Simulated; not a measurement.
# 4-layer 2H-VS2 (2H stacking) in a perpendicular field

What dipole does a perpendicular field induce in the 4-layer 2H-VS2 (2H stacking)? A positive field points along +c.

Program: an electronic-structure code. Level of theory: plane-wave DFT, PBE-D3(BJ), built-in PAW. Results are calculated unless marked as measured.

## (1) The starting structure

The cell holds 12 atoms: 8 S and 4 V. Its edges and angles: a = 3.170 Å, b = 3.170 Å, c = 74.994 Å, α = 90.0°, β = 90.0°, γ = 120.0°. Regions: layer 1: 2H-VS2, 3 atoms (2 S and 1 V); layer 2: 2H-VS2, 3 atoms (2 S and 1 V); layer 3: 2H-VS2, 3 atoms (2 S and 1 V); layer 4: 2H-VS2, 3 atoms (2 S and 1 V). Vacuum lies along c.

## (2) Relaxation

The starting cell is a guess, so the in-plane lattice and the atoms are relaxed first, with the slab cut off from its images along the normal.

input.yaml

```yaml
crystal:
  lattice:
    - [3.17, 0.0, 0.0]
    - [-1.585, 2.74530053, 0.0]
    - [0.0, 0.0, 74.9939694754]
  atoms:
    - { symbol: S, position: [0.3333333333, 0.6666666667, 0.3533617461] }
    - { symbol: V, position: [0.0, 0.0, 0.3750201034], spin: 1.0 }
    - { symbol: S, position: [0.3333333333, 0.6666666667, 0.3966784606] }
    - { symbol: S, position: [0.0, 0.0, 0.4366816772] }
    - { symbol: V, position: [0.3333333333, 0.6666666667, 0.4583400345], spin: 1.0 }
    - { symbol: S, position: [0.0, 0.0, 0.4799983917] }
    - { symbol: S, position: [0.3333333333, 0.6666666667, 0.5200016083] }
    - { symbol: V, position: [0.0, 0.0, 0.5416599655], spin: 1.0 }
    - { symbol: S, position: [0.3333333333, 0.6666666667, 0.5633183228] }
    - { symbol: S, position: [0.0, 0.0, 0.6033215394] }
    - { symbol: V, position: [0.3333333333, 0.6666666667, 0.6249798966], spin: 1.0 }
    - { symbol: S, position: [0.0, 0.0, 0.6466382539] }
  periodic: [true, true, false]
magnetization:
  spin_polarized: true
kpoints:
  mp_grid: { grid: [12, 12, 1] }
hamiltonian:
  xc: pbe
  dispersion: d3bj
scf:
  occupations: { method: fermi_dirac, width: 0.05 }
  convergence: { dr2_threshold: 1.0e-09 }
relax:
  f_tol: 0.004
  max_steps: 90
  cell: {}
output:
  write_potential: true
  write_density: true
  volumetric_format: npy
```

Run with:

```
> dft run input.yaml --threads 4 --pin off --max-ram 12288MiB --backend cpu --events-out ev --progress --plain --runs-dir out
```

Numbers of over 12 decimals in the logs are rounded to 6 here.

The program printed:

```text
Warning: relax.cell: scf.convergence.dr2_threshold = 1e-9 eV is looser than the 1.17231681382e-10 eV advised for a relaxation that steers and ends on the stress (1e-10 eV for each atom of the cell: 12, times the square of relax.cell.stress_2d_tol = 0.05 N/m over 32.0 Å (the atoms' height at the walk's start and 5 Å past either face), 1.563e-2 GPa, over a crystal's default 0.05). What an SCF threshold leaves in a stress goes as its square root, and in the free energy as the threshold itself, and one threshold admits the most on a small cell: [figures from the program's tests cut] Set scf.convergence.dr2_threshold to 1.17231681382e-10 eV or tighter. [rest of the remark cut]
Engine: dft, aarch64-unknown-linux-gnu
Pseudopotentials: kind: paw
Pseudopotential: S, paw, valence charge 6, recommended cutoff 420 eV (normal), S.paw
Pseudopotential: V, paw, valence charge 13, recommended cutoff 420 eV (normal), V.paw
Functional definition: PBE
  parameter kappa = 0.804
  parameter beta = 0.066725
  exchange = pbe_x(kappa = kappa, mu = beta*pi^2/3)
  correlation = pbe_c(beta = beta)
Crystal: 12 atoms, lattice volume = 652.643 Å³
Basis set: ecut = 420 eV, 12731 PW (Γ), exchange–correlation on 48×48×1024 points (8 copies of the dense FFT grid, shifted against one another)
Bands: 64, of which v1, the nominal top of the filled ones, is band 50 counted from 1 (49 counted from 0)
Symmetry: 12 space group operations
Space group: P-3m1 (ITA 164), of the structure as read, at distance tolerance 8.7e-5 Å
Magnetic group: BNS 164.85 (UNI 1315), of the structure as read, at distance tolerance 8.7e-5 Å
k-points: 19 of 144
Non-local potential: S, projectors of the file, l = 0: 2, l = 1: 2, l = 2: 2
Non-local potential: V, projectors of the file, l = 0: 3, l = 1: 2, l = 2: 3, l = 3: 1
PAW form: soft (Blöchl's): semilocal exchange-correlation on the pseudo side does not see the compensation charge
PAW one-centre angular grid: S, 110 points (default); XC on 64 Gauss nodes
PAW one-centre angular grid: V, 590 points (default); XC on 64 Gauss nodes
Initial density: superposition of atomic densities (neutral atoms: chi_scale 0, normalization atom)
Starting moments: Σ|m| = 4 μB on 4 of 12 sites
Initial wavefunctions: pseudopotential atomic-orbital guess
Functional: x = pbe(κ = 0.804, μ = 0.219515), c = pbe(β = 0.066725)
SCF iter   1: F=—  HF=-18883.630609 eV  |F-HF|=—  |Δ(HF+E_count)|=         —  Δρ=2.08e-2 (↑2.08e-2 ↓1.60e-2)  dr2=9.60e0  dr2_m=1.53e-1  M=3.193 μB ∫|m|=3.904 μB  β_m=0.30  ethr=3.10e-3  ⟨swp⟩=10.1  Hψ=14852  notcnv=0
Mixer restart at iter 1: flushing history
preconditioner: auto → LDOS  [metal: Δε(μ)=0.012 eV  Ē_g=7.200 eV  σ=0.050 eV  W_gap=0.06  n_scr=46 (ndim 8)  ℏωp=12.0 eV  f_vac=0.656  D(μ)=5.25/eV (n_scr^D=28)]
spin=Collinear: LDOS preconditioning applied to the charge; magnetization (m = ρ↑ − ρ↓) channel mixes plain (no charge-response kernel on spin).
SCF iter   2: F=—  HF=-18880.333389 eV  |F-HF|=—  |Δ(HF+E_count)|=    3.30e0  Δρ=9.83e-3 (↑9.83e-3 ↓9.02e-3)  dr2=2.18e0  dr2_m=5.12e-2  M=3.307 μB ∫|m|=4.071 μB  β_m=0.40  ethr=3.10e-3  ⟨swp⟩=2.2  Hψ=4241  notcnv=0  defer=146
SCF iter   3: F=—  HF=-18879.751208 eV  |F-HF|=—  |Δ(HF+E_count)|=   5.82e-1  Δρ=3.90e-3 (↑2.98e-3 ↓3.90e-3)  dr2=1.80e-1  dr2_m=1.12e-2  M=3.444 μB ∫|m|=4.244 μB  β_m=0.61  ethr=2.18e-3  ⟨swp⟩=3.8  Hψ=5261  notcnv=0  defer=146
SCF iter   4: F=—  HF=-18879.907437 eV  |F-HF|=—  |Δ(HF+E_count)|=         —  Δρ=1.97e-3 (↑9.78e-4 ↓1.97e-3)  dr2=2.48e-2  dr2_m=1.15e-2  M=3.693 μB ∫|m|=4.616 μB  β_m=0.61  ethr=1.80e-4  ⟨swp⟩=3.4  Hψ=5249  notcnv=0  defer=153
SCF iter   5: F=—  HF=-18879.912983 eV  |F-HF|=—  |Δ(HF+E_count)|=   5.55e-3  Δρ=1.44e-3 (↑1.44e-3 ↓7.72e-4)  dr2=1.57e-2  dr2_m=6.79e-3  M=3.751 μB ∫|m|=4.752 μB  β_m=0.79  ethr=2.48e-5  ⟨swp⟩=3.5  Hψ=5486  notcnv=0  defer=151
SCF iter   6: F=—  HF=-18879.917733 eV  |F-HF|=—  |Δ(HF+E_count)|=   4.75e-3  Δρ=8.56e-4 (↑6.10e-4 ↓8.56e-4)  dr2=8.44e-2  dr2_m=1.24e-3  M=3.771 μB ∫|m|=4.827 μB  β_m=0.52  ethr=1.57e-5  ⟨swp⟩=3.3  Hψ=4771  notcnv=0  defer=147  recentre
SCF iter   7: F=—  HF=-18879.913545 eV  |F-HF|=—  |Δ(HF+E_count)|=   4.19e-3  Δρ=5.65e-4 (↑3.84e-4 ↓5.65e-4)  dr2=1.61e-2  dr2_m=9.25e-4  M=3.783 μB ∫|m|=4.858 μB  β_m=0.47  ethr=1.57e-5  ⟨swp⟩=2.8  Hψ=4205  notcnv=0  defer=140
SCF iter   8: F=—  HF=-18879.912923 eV  |F-HF|=—  |Δ(HF+E_count)|=   6.22e-4  Δρ=1.33e-4 (↑7.11e-5 ↓1.33e-4)  dr2=2.83e-4  dr2_m=3.34e-5  M=3.799 μB ∫|m|=4.920 μB  β_m=0.73  ethr=1.57e-5  ⟨swp⟩=2.2  Hψ=3131  notcnv=0  defer=133
SCF iter   9: F=—  HF=-18879.913166 eV  |F-HF|=—  |Δ(HF+E_count)|=   2.43e-4  Δρ=8.57e-5 (↑8.57e-5 ↓5.98e-5)  dr2=1.79e-4  dr2_m=2.01e-5  M=3.795 μB ∫|m|=4.927 μB  β_m=0.62  ethr=2.83e-7  ⟨swp⟩=3.4  Hψ=5189  notcnv=0  defer=131
SCF iter  10: F=—  HF=-18879.913163 eV  |F-HF|=—  |Δ(HF+E_count)|=   2.31e-6  Δρ=6.29e-5 (↑6.29e-5 ↓3.64e-5)  dr2=5.47e-5  dr2_m=1.18e-5  M=3.796 μB ∫|m|=4.933 μB  β_m=0.70  ethr=1.79e-7  ⟨swp⟩=2.5  Hψ=3408  notcnv=0  defer=131
SCF iter  11: F=—  HF=-18879.913167 eV  |F-HF|=—  |Δ(HF+E_count)|=   3.29e-6  Δρ=2.51e-5 (↑2.51e-5 ↓1.78e-5)  dr2=6.87e-6  dr2_m=1.99e-6  M=3.798 μB ∫|m|=4.940 μB  β_m=0.61  ethr=5.47e-8  ⟨swp⟩=2.9  Hψ=4045  notcnv=0  defer=131
SCF iter  12: F=—  HF=-18879.913167 eV  |F-HF|=—  |Δ(HF+E_count)|=         —  Δρ=6.33e-6 (↑6.33e-6 ↓4.94e-6)  dr2=8.45e-7  dr2_m=1.64e-7  M=3.799 μB ∫|m|=4.944 μB  β_m=0.61  ethr=6.87e-9  ⟨swp⟩=3.1  Hψ=4698  notcnv=0  defer=131
SCF iter  13: F=—  HF=-18879.913168 eV  |F-HF|=—  |Δ(HF+E_count)|=   1.82e-7  Δρ=3.32e-6 (↑3.32e-6 ↓2.33e-6)  dr2=8.44e-8  dr2_m=3.95e-8  M=3.799 μB ∫|m|=4.945 μB  β_m=0.63  ethr=8.45e-10  ⟨swp⟩=2.9  Hψ=4497  notcnv=0  defer=131
SCF iter  14: F=—  HF=-18879.913168 eV  |F-HF|=—  |Δ(HF+E_count)|=   1.89e-8  Δρ=1.32e-6 (↑1.32e-6 ↓1.21e-6)  dr2=6.18e-8  dr2_m=7.87e-9  M=3.799 μB ∫|m|=4.945 μB  β_m=0.63  ethr=8.44e-11  ⟨swp⟩=3.1  Hψ=4990  notcnv=0  defer=131
SCF iter  15: F=—  HF=-18879.913168 eV  |F-HF|=—  |Δ(HF+E_count)|=   5.49e-9  Δρ=4.34e-7 (↑3.78e-7 ↓4.34e-7)  dr2=1.25e-8  dr2_m=4.99e-10  M=3.799 μB ∫|m|=4.945 μB  β_m=0.53  ethr=6.18e-11  ⟨swp⟩=2.5  Hψ=3825  notcnv=0  defer=131
SCF iter  16: F=—  HF=-18879.913168 eV  |F-HF|=—  |Δ(HF+E_count)|=   2.02e-9  Δρ=2.24e-7 (↑2.18e-7 ↓2.24e-7)  dr2=9.81e-10  dr2_m=2.18e-10  M=3.799 μB ∫|m|=4.945 μB  β_m=0.77  ethr=1.25e-11  ⟨swp⟩=2.7  Hψ=4086  notcnv=0  defer=131
[...]
preconditioner: auto → LDOS  [metal: Δε(μ)=0.014 eV  Ē_g=7.099 eV  σ=0.050 eV  W_gap=0.07  n_scr=42 (ndim 8)  ℏωp=12.1 eV  f_vac=0.679  D(μ)=5.13/eV (n_scr^D=28)]
spin=Collinear: LDOS preconditioning applied to the charge; magnetization (m = ρ↑ − ρ↓) channel mixes plain (no charge-response kernel on spin).
SCF iter   2: F=—  HF=-18881.202545 eV  |F-HF|=—  |Δ(HF+E_count)|=   1.98e-5  Δρ=4.52e-6 (↑4.52e-6 ↓3.44e-6)  dr2=3.22e-7  dr2_m=5.11e-9  M=3.142 μB ∫|m|=3.718 μB  β_m=0.58  ethr=1.04e-9  ⟨swp⟩=3.4  Hψ=6022  notcnv=0
SCF iter   3: F=—  HF=-18881.202545 eV  |F-HF|=—  |Δ(HF+E_count)|=   8.37e-8  Δρ=1.07e-6 (↑1.03e-6 ↓1.07e-6)  dr2=1.52e-8  dr2_m=9.24e-10  M=3.142 μB ∫|m|=3.718 μB  β_m=0.57  ethr=3.22e-10  ⟨swp⟩=3.1  Hψ=4168  notcnv=0
SCF iter   4: F=—  HF=-18881.202545 eV  |F-HF|=—  |Δ(HF+E_count)|=   2.07e-7  Δρ=4.90e-7 (↑4.10e-7 ↓4.90e-7)  dr2=1.47e-9  dr2_m=3.55e-10  M=3.142 μB ∫|m|=3.718 μB  β_m=0.63  ethr=1.52e-11  ⟨swp⟩=3.4  Hψ=5568  notcnv=0
SCF iter   5: F=—  HF=-18881.202545 eV  |F-HF|=—  |Δ(HF+E_count)|=   1.23e-7  Δρ=2.34e-7 (↑1.68e-7 ↓2.34e-7)  dr2=3.37e-10  dr2_m=1.30e-10  M=3.142 μB ∫|m|=3.718 μB  β_m=0.75  ethr=1.47e-12  ⟨swp⟩=2.6  Hψ=4310  notcnv=0
SCF iter   6: F=-18881.202545 eV  HF=-18881.202545 eV  |F-HF|=1.05e-9  |Δ(HF+E_count)|=   2.79e-8  Δρ=1.05e-7 (↑1.05e-7 ↓4.03e-8)  dr2=2.99e-10  dr2_m=1.47e-11  M=3.142 μB ∫|m|=3.718 μB  ethr=1.00e-12  ⟨swp⟩=10.1  Hψ=18157  notcnv=0
SCF 10 converged in 6 iterations: F = -18881.202545 eV  dr2 = 2.99e-10
relax step  10: F+E_penalty+E_count = -18881.20254531 eV  Δ(F+E_penalty+E_count) = +7.192e-4 eV  max|allowed force component| = 3.809e-3 eV/Å  Δτ_max = 0.0000 Å  P = -0.000 N/m  Ω = 638.541 Å³  fix = [c, alpha, beta]  reactions: c -0.000 N/m  stress off target by 1.76e-4 N/m on what of the cell is left free  SCF on the basis re-selected at this cell (its energy is not comparable with the rows above)  (6 SCF iters)
basis re-selected at this cell: Δ(F+E_penalty+E_count) = +7.192e-4 eV, ΔP = +0.011 N/m vs the last step (what re-selecting the basis moved, of the pressure what is left beyond the Pulay correction that the steps carried, after the strain that the cell walked since its last selection, with what the two solves' SCF thresholds leave and, on support functions, any second-order correction that the steps lacked; it is no m [...]
WARN: The output density's exchange-correlation potential varies sharply where the density is thin. Do not read a vacuum level from v_tot or v_xc, or from such a field of the output density. On a cell that repeats whose density bears no net charge and no dipole along the vacuum's axis use v_es (v_loc + v_h of the components); under efield.dipole_correction with no amplitude use v_es + v_field, which holds any externa [...]
an SCF from ferrimagnetic starting moments (0.00, -1.00, 0.00, 0.00, 1.00, 0.00, 0.00, 1.00, 0.00, 0.00, 1.00, 0.00 Bohr magnetons, atom by atom) was not made, so that it is not known whether that order lies lower: the deck asks for what bars it, or types moments that do (magnetization.spin_polarized, in the input reference, names some of the keys), or the run goes by scf.lower_state_search: light, the default, which as a rule tries one only behind a close that has lost an order of both signs, or on which an open d or half-filled 4f shell of a PAW file has lost a moment that was set nearer to Hund's than to what is left; [rest of the remark cut]
SCF converged after 6 iterations
Magnetization: 3.1424 μB (51.5712 up, 48.4288 down)
Absolute magnetization: 3.7189 μB (∫|ρ↑−ρ↓|, with the PAW one-centre terms)
Spin contamination: 0.0723 ħ² per cell (⟨S²⟩ above its minimum at these occupations)
Per-site moments (μB) at R_I (Å): [(-0.019801, 0.969801), (0.674384, 0.963926), (-0.025149, 0.963926), (-0.024473, 0.965571), (0.620869, 0.964764), (-0.025158, 0.964764), (-0.025158, 0.964764), (0.620869, 0.964764), (-0.024473, 0.965571), (-0.025149, 0.963926), (0.674384, 0.963926), (-0.019801, 0.969801)]
Free energy (F): -18881.202545 eV
Harris-Foulkes:  -18881.202545 eV  (|F-HF|=1.05e-9)
Internal energy: -18881.159619 eV  (E = F + TS)
E sigma→0 (E₀):  -18881.181082 eV
Entropy (-TS):   -0.042927 eV (-3.577 meV/atom)
Fermi energy:    -5.990462 eV
--- Per-component energies (eV) ---
  E_band       = -2372.779564
  E_kinetic    = 2208.190271
  E_local      = -1189842.516515  (includes V_loc(G=0)·N_el)
  E_nonlocal   = 41.536676
  E_hartree    = 593707.004558
  E_xc         = -1302.938862
  E_vxc        = -1366.837662  (∫ρ·V_xc dr)
  E_paw        = -9251.222981  (= ΣΔE_a)
  E_vpaw       = -827.150297  (= ΣTr[D̂ρ^β])
  E_aug_tail   = 0.001076  (compensation charges beyond the density's cutoff)
  E_ewald      = 585563.459621
  E_disp       = -4.673464  (pairwise vdW)
  E_smearing   = -0.042927  (= −TS)
  E_closure    = 0.000000  (closes the sum)
  Σ components = -18881.202545   (vs F -18881.202545, Δ=0.00e0)
--- Forces (eV/Å), atoms counted from 1 ---
  atom   1  S     -0.00000000    -0.00000000     0.00134745
  atom   2  V      0.00000000     0.00000000    -0.00015522
  atom   3  S      0.00000000    -0.00000000    -0.00135879
  atom   4  S      0.00000000     0.00000000     0.00333756
  atom   5  V     -0.00000000    -0.00000000     0.00027872
  atom   6  S      0.00000000     0.00000000    -0.00380869
  atom   7  S      0.00000000    -0.00000000     0.00380869
  atom   8  V     -0.00000000     0.00000000    -0.00027872
  atom   9  S      0.00000000    -0.00000000    -0.00333756
  atom  10  S     -0.00000000     0.00000000     0.00135879
  atom  11  V     -0.00000000    -0.00000000     0.00015522
  atom  12  S      0.00000000     0.00000000    -0.00134745
  max |Σ_I F_I| component: 1.62e-17 eV/Å
--- 2D stress c σ (N/m, compression-positive) ---
       -0.000176       0.000000       0.000000
        0.000000      -0.000176       0.000000
        0.000000       0.000000       0.000000
  P = ½ c Tr σ = -0.0002 N/m
--- Band table (eV; the first three rows and the last of 38) ---
  k-point 0 ↑: bands = [... 46 lower, -7.0146, -6.4845, -6.0913, -5.5824, -5.3932, -5.2918, -3.3974, -3.3974, ... 10 higher]
  k-point 1 ↑: bands = [... 46 lower, -6.8284, -6.3883, -6.1033, -5.6638, -5.5312, -5.4640, -3.5430, -3.5412, ... 10 higher]
  k-point 2 ↑: bands = [... 46 lower, -6.8066, -6.4302, -6.1989, -6.0001, -5.9525, -5.9391, -4.0334, -3.9860, ... 10 higher]
  k-point 18 ↓: bands = [... 46 lower, -7.4035, -7.4035, -5.3339, -5.2823, -5.2263, -5.2039, -4.1204, -4.1204, ... 10 higher]
  the weakly bound empty levels are not read free of the cell's end (no_gap_told)
--- Relaxed structure (9 steps of the walk, 8 accepted, 1 SCFs on fresh bases) ---
  F+E_penalty+E_count = -18881.20254531 eV   max|allowed force component| = 3.809e-3 eV/Å   (the final SCF, on the basis selected at the relaxed cell)
  cell:  # Å, volume = 638.5410 Å³
    - [3.135566, 0.0, 0.0]
    - [-1.567783, 2.715479, 0.0]
    - [0.0, 0.0, 74.9939694754]
  atoms:
    - { symbol: S, position: [0.333333, 0.666667, 0.363625] }
    - { symbol: V, position: [9.251858539620051e-18, -5.0885221963063393e-17, 0.383627] }
    - { symbol: S, position: [0.333333, 0.666667, 0.403330] }
    - { symbol: S, position: [9.251858539619974e-18, -5.08852219630634e-17, 0.441480] }
    - { symbol: V, position: [0.333333, 0.666667, 0.461267] }
    - { symbol: S, position: [9.251858539620026e-18, -5.0885221963063393e-17, 0.481013] }
    - { symbol: S, position: [0.333333, 0.666667, 0.518987] }
    - { symbol: V, position: [9.251858539620032e-18, -5.0885221963063393e-17, 0.538733] }
    - { symbol: S, position: [0.333333, 0.666667, 0.558520] }
    - { symbol: S, position: [9.251858539620094e-18, -5.0885221963063393e-17, 0.596670] }
    - { symbol: V, position: [0.333333, 0.666667, 0.616373] }
    - { symbol: S, position: [9.251858539620039e-18, -5.0885221963063393e-17, 0.636375] }
```

It took 6.5 min on 4 threads of Arm Neoverse V1, shared host; peak memory 2.2 GiB.

Step by step:

```csv
step,energy less that of the first step (eV),largest force component (eV/Å),volume (Å³)
1,0.0000,1.9584,652.64
2,-0.9492,0.5136,670.26
3,-1.2205,0.0923,640.60
4,-1.2596,0.0710,636.27
5,-1.2802,0.1506,636.31
6,-1.2798,0.0950,639.45
7,-1.2896,0.0142,638.38
8,-1.2900,0.0023,638.49
9,-1.2901,0.0039,638.54
10*,-1.2894,0.0038,638.54
```

Relaxation steps marked * repeat the geometry before them on a plane-wave basis chosen anew for their cell, so energy and pressure can jump there. Relaxation step 6 was tried and not accepted.

Forces are held to the 12 operations that the run works with; a distortion that breaks them can't arise in this run.

```csv
cell as run,before,after,change
a (Å),3.170,3.136,-1.1 %
b (Å),3.170,3.136,-1.1 %
```

The atoms that moved most (Å, along periodic axes as changes of fractional coordinates times the final cell, across vacuum about the mean position):

```csv
atom,dx,dy,dz,length
S12,0.000,0.000,-0.770,0.770
S1,0.000,0.000,0.770,0.770
V11,0.000,0.000,-0.645,0.645
V2,0.000,0.000,0.645,0.645
S10,0.000,0.000,-0.499,0.499
S3,0.000,0.000,0.499,0.499
S4,0.000,0.000,0.360,0.360
S9,0.000,0.000,-0.360,0.360
```

Numbers from this step:

- energy at zero smearing: -18881.1811 eV
- total moment: 3.142 μB

Site moment by atom:

```csv
atom,site moment (μB)
S1,-0.020
V2,0.674
S3,-0.025
S4,-0.024
V5,0.621
S6,-0.025
S7,-0.025
V8,0.621
S9,-0.024
S10,-0.025
V11,0.674
S12,-0.020
```

The lattice constant a goes from 3.170 to 3.136 Å.

[end of part 1 of 3]

[Logs are printed without paths, hosts, clocks, repeated set-up lines and the standing remarks that a program may print on its own settings, such as how far it seeks lower states.]

[Hosts, paths, dates, database ids (printed as entryN), source tags and the programs' standing remarks are cut or masked in the printed files.]

[Maps of the electrostatic potential energy from the program leave out the sawtooth potential of an applied field or a dipole correction, so their vacuum need not be flat; planar profiles and work functions include it.]
